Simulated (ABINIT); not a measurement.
# MgI2 (Fm-3m): zone-centre phonons, part 3 of 3

Aim: the zone-centre modes of MgI2 (Fm-3m).

ABINIT 10.8.3; DFT LDA, scalar-relativistic, plane waves, HGH norm-conserving pseudopotentials.

So far. Step 7 (Linear response at Γ): The acoustic modes at Γ come out as far as 1.2 cm⁻¹ from zero, where they should vanish, a small numerical error. Step 8 (Modes with the sum rule): The rule moves no optical mode by more than 0.1 cm⁻¹. The relaxed cell has a = 7.356 Å (conventional setting).

The structure was built from a prototype and need not be the compound's stable phase.

### 9. Sum rules set otherwise (asr 0)

Without the rule the raw error of the acoustic modes shows.

File anaddb.abi:

```
ddb_filepath "gamma_DDB"
output_file "anaddb.abo"
outdata_prefix "anaddb"
asr 0
chneut 0
enunit 2
eivec 1
nph1l 1
qph1l 0.0 0.0 0.0 1.0
```

File mrgddb.in:

```
gamma_DDB
merged
2
dfpt_gammao_DDB
gso_DDB
```

Command:

```console
$ mrgddb < mrgddb.in > mrgddb.log
$ OMP_NUM_THREADS=1 anaddb anaddb.abi > anaddb.log
```

anaddb.abo, the main output file:

```text
-outvars_anaddb: echo values of input variables ----------------------

 Miscellaneous information :
      enunit         2
       eivec         1
      chneut         0
 First list of wavevector (reduced coord.) :
       nph1l         1
       qph1l
                     0.00000000E+00  0.00000000E+00  0.00000000E+00    1.000E+00

================================================================================

 read the DDB information and perform some checks

  ==== Info on the Cryst% object ====
 Real(R)+Recip(G) space primitive vectors, cartesian coordinates (Bohr,Bohr^-1):
 R(1)=  0.0000000  6.9506968  6.9506968  G(1)= -0.0719352  0.0719352  0.0719352
 R(2)=  6.9506968  0.0000000  6.9506968  G(2)=  0.0719352 -0.0719352  0.0719352
 R(3)=  6.9506968  6.9506968  0.0000000  G(3)=  0.0719352  0.0719352 -0.0719352
 Unit cell volume ucvol=  6.7160673E+02 bohr^3
 Angles (23,13,12)=  6.00000000E+01  6.00000000E+01  6.00000000E+01 degrees
 Time-reversal symmetry is present
 Reduced atomic positions [iatom, xred, symbol]:
    1)    0.0000000  0.0000000  0.0000000  Mg
    2)    0.2500000  0.2500000  0.2500000   I
    3)    0.7500000  0.7500000  0.7500000   I

 DDB file with 3 blocks has been read.

================================================================================

 Treat the first list of vectors

  Phonon wavevector (reduced coordinates) :  0.00000  0.00000  0.00000
 Phonon energies in Hartree :
  -5.319918E-06 -5.319918E-06 -5.319917E-06  1.864077E-04  1.864077E-04
   1.864077E-04  3.878290E-04  3.878290E-04  3.878290E-04
 Phonon energies in meV     :
- -1.447623E-01 -1.447623E-01 -1.447623E-01  5.072413E+00  5.072413E+00
-  5.072413E+00  1.055337E+01  1.055337E+01  1.055337E+01
 Phonon frequencies in cm-1    :
- -1.167587E+00 -1.167587E+00 -1.167587E+00  4.091177E+01  4.091177E+01
-  4.091177E+01  8.511864E+01  8.511864E+01  8.511864E+01
 Phonon frequencies in Thz     :
- -3.500338E-02 -3.500338E-02 -3.500337E-02  1.226504E+00  1.226504E+00
-  1.226504E+00  2.551793E+00  2.551793E+00  2.551793E+00
 Phonon energies in Kelvin  :
- -1.679897E+00 -1.679897E+00 -1.679897E+00  5.886290E+01  5.886290E+01
-  5.886290E+01  1.224667E+02  1.224667E+02  1.224667E+02

 Eigendisplacements
 (will be given, for each mode : in cartesian coordinates
   for each atom the real part of the displacement vector,
   then the imaginary part of the displacement vector - absolute values smaller than 1.0d-7 are set to zero)
  Mode number    1   Energy   -5.319918E-06
 Attention : low frequency mode.
   (Could be unstable or acoustic mode)
-  1  0.00000000E+00  0.00000000E+00  1.40336385E-03
-     0.00000000E+00  0.00000000E+00  0.00000000E+00
-  2  0.00000000E+00  0.00000000E+00  1.40456207E-03
-     0.00000000E+00  0.00000000E+00  0.00000000E+00
-  3  0.00000000E+00  0.00000000E+00  1.40456207E-03
-     0.00000000E+00  0.00000000E+00  0.00000000E+00
  Mode number    2   Energy   -5.319918E-06
 Attention : low frequency mode.
   (Could be unstable or acoustic mode)
-  1  0.00000000E+00  1.40336385E-03  0.00000000E+00
-     0.00000000E+00  0.00000000E+00  0.00000000E+00
-  2  0.00000000E+00  1.40456207E-03  0.00000000E+00
-     0.00000000E+00  0.00000000E+00  0.00000000E+00
-  3  0.00000000E+00  1.40456207E-03  0.00000000E+00
-     0.00000000E+00  0.00000000E+00  0.00000000E+00
  Mode number    3   Energy   -5.319917E-06
 Attention : low frequency mode.
   (Could be unstable or acoustic mode)
-  1  1.40336385E-03  0.00000000E+00  0.00000000E+00
-     0.00000000E+00  0.00000000E+00  0.00000000E+00
-  2  1.40456207E-03  0.00000000E+00  0.00000000E+00
-     0.00000000E+00  0.00000000E+00  0.00000000E+00
-  3  1.40456207E-03  0.00000000E+00  0.00000000E+00
-     0.00000000E+00  0.00000000E+00  0.00000000E+00
  Mode number    4   Energy    1.864077E-04
-  1  0.00000000E+00  0.00000000E+00 -4.53885786E-03
-     0.00000000E+00  0.00000000E+00  0.00000000E+00
-  2  0.00000000E+00  0.00000000E+00  4.34274811E-04
-     0.00000000E+00  0.00000000E+00  0.00000000E+00
-  3  0.00000000E+00  0.00000000E+00  4.34274811E-04
-     0.00000000E+00  0.00000000E+00  0.00000000E+00
  Mode number    5   Energy    1.864077E-04
-  1  0.00000000E+00  4.53885786E-03  0.00000000E+00
-     0.00000000E+00  0.00000000E+00  0.00000000E+00
-  2  0.00000000E+00 -4.34274811E-04  0.00000000E+00
-     0.00000000E+00  0.00000000E+00  0.00000000E+00
-  3  0.00000000E+00 -4.34274811E-04  0.00000000E+00
-     0.00000000E+00  0.00000000E+00  0.00000000E+00
  Mode number    6   Energy    1.864077E-04
-  1  4.53885786E-03  0.00000000E+00  0.00000000E+00
-     0.00000000E+00  0.00000000E+00  0.00000000E+00
-  2 -4.34274811E-04  0.00000000E+00  0.00000000E+00
-     0.00000000E+00  0.00000000E+00  0.00000000E+00
-  3 -4.34274811E-04  0.00000000E+00  0.00000000E+00
-     0.00000000E+00  0.00000000E+00  0.00000000E+00
  Mode number    7   Energy    3.878290E-04
-  1  0.00000000E+00  0.00000000E+00  0.00000000E+00
-     0.00000000E+00  0.00000000E+00  0.00000000E+00
-  2  0.00000000E+00  0.00000000E+00 -1.47016639E-03
-     0.00000000E+00  0.00000000E+00  0.00000000E+00
-  3  0.00000000E+00  0.00000000E+00  1.47016639E-03
-     0.00000000E+00  0.00000000E+00  0.00000000E+00
  Mode number    8   Energy    3.878290E-04
-  1  0.00000000E+00  0.00000000E+00  0.00000000E+00
-     0.00000000E+00  0.00000000E+00  0.00000000E+00
-  2  0.00000000E+00 -1.47016639E-03  0.00000000E+00
-     0.00000000E+00  0.00000000E+00  0.00000000E+00
-  3  0.00000000E+00  1.47016639E-03  0.00000000E+00
-     0.00000000E+00  0.00000000E+00  0.00000000E+00
  Mode number    9   Energy    3.878290E-04
-  1  0.00000000E+00  0.00000000E+00  0.00000000E+00
-     0.00000000E+00  0.00000000E+00  0.00000000E+00
-  2  1.47016639E-03  0.00000000E+00  0.00000000E+00
-     0.00000000E+00  0.00000000E+00  0.00000000E+00
-  3 -1.47016639E-03  0.00000000E+00  0.00000000E+00
-     0.00000000E+00  0.00000000E+00  0.00000000E+00

 Analysis of degeneracies and characters (maximum tolerance=1.00E-06 a.u.)
 For each vibration mode, or group of modes if degenerate,
 the characters are given for each symmetry operation (see the list in the log file).
 Symmetry characters of vibration mode #   1
       degenerate with vibration modes #   2 to    3
  3.0 -3.0 -1.0  1.0 -1.0  1.0 -1.0  1.0  1.0 -1.0 -1.0  1.0  1.0 -1.0 -1.0  1.0
 -0.0  0.0  0.0 -0.0  0.0 -0.0 -0.0  0.0  1.0 -1.0 -1.0  1.0 -1.0  1.0  1.0 -1.0
 -0.0  0.0  0.0 -0.0 -0.0  0.0  0.0 -0.0  1.0 -1.0  1.0 -1.0 -1.0  1.0 -1.0  1.0
 Symmetry characters of vibration mode #   4
       degenerate with vibration modes #   5 to    6
  3.0 -3.0 -1.0  1.0 -1.0  1.0 -1.0  1.0  1.0 -1.0 -1.0  1.0  1.0 -1.0 -1.0  1.0
 -0.0  0.0  0.0 -0.0 -0.0  0.0  0.0 -0.0  1.0 -1.0 -1.0  1.0 -1.0  1.0  1.0 -1.0
 -0.0  0.0 -0.0  0.0 -0.0  0.0  0.0 -0.0  1.0 -1.0  1.0 -1.0 -1.0  1.0 -1.0  1.0
 Symmetry characters of vibration mode #   7
       degenerate with vibration modes #   8 to    9
  3.0  3.0 -1.0 -1.0 -1.0 -1.0 -1.0 -1.0  1.0  1.0 -1.0 -1.0  1.0  1.0 -1.0 -1.0
 -0.0 -0.0  0.0  0.0 -0.0 -0.0  0.0  0.0  1.0  1.0 -1.0 -1.0 -1.0 -1.0  1.0  1.0
 -0.0 -0.0  0.0  0.0  0.0  0.0 -0.0 -0.0  1.0  1.0  1.0  1.0 -1.0 -1.0 -1.0 -1.0
-
```

Run time: 0.51 s. Hardware: 1 thread of Arm Neoverse V2, shared host.

This step gave:

| Item | Value |
| --- | --- |
| highest optical zone-centre mode (no LO-TO term) | 85.12 cm⁻¹ |
| lowest optical zone-centre mode | 40.91 cm⁻¹ |

Zone-centre frequencies as printed; negative means imaginary. Modes:

```
mode  frequency (cm⁻¹)
   1             -1.17
   2             -1.17
   3             -1.17
   4             40.91
   5             40.91
   6             40.91
   7             85.12
   8             85.12
   9             85.12
```

### 10. Outcome

```yaml
space_group_after_relaxation: Fm-3m
volume_per_atom: 33.2 Å³
gap_on_the_k_mesh: 0.654 eV
highest_optical_zone_centre_mode_no_lo_to_term: 85.1 cm⁻¹
lowest_optical_zone_centre_mode: 40.9 cm⁻¹
imaginary_optical_modes_at_the_zone_centre_no_q_mesh_in_this_session: none
```

In words: At the LDA level the optical modes of MgI2 (Fm-3m) at the zone centre run from 41 to 85 cm⁻¹. A gap of 0.65 eV stands on the final mesh although smearing was kept, so ε∞, Born charges and the LO-TO term are missing. These are harmonic frequencies at zero temperature: anharmonic shifts and linewidths and thermal expansion are left out. Spin-orbit coupling is left out, which can matter for the heavy elements here. The HGH files keep few electrons and have no core correction, which is cheap but rough for Mg. The structure is a hypothetical one, built on a prototype.

[Host names and launcher messages were left out of these logs when they were recorded.]

[Logs are printed without paths, hosts, clocks, repeated set-up lines and the standing remarks that a program may print on its own settings, such as how far it seeks lower states.]

[Hosts, paths, dates, database ids (printed as entryN), source tags and the programs' standing remarks are cut or masked in the printed files.]
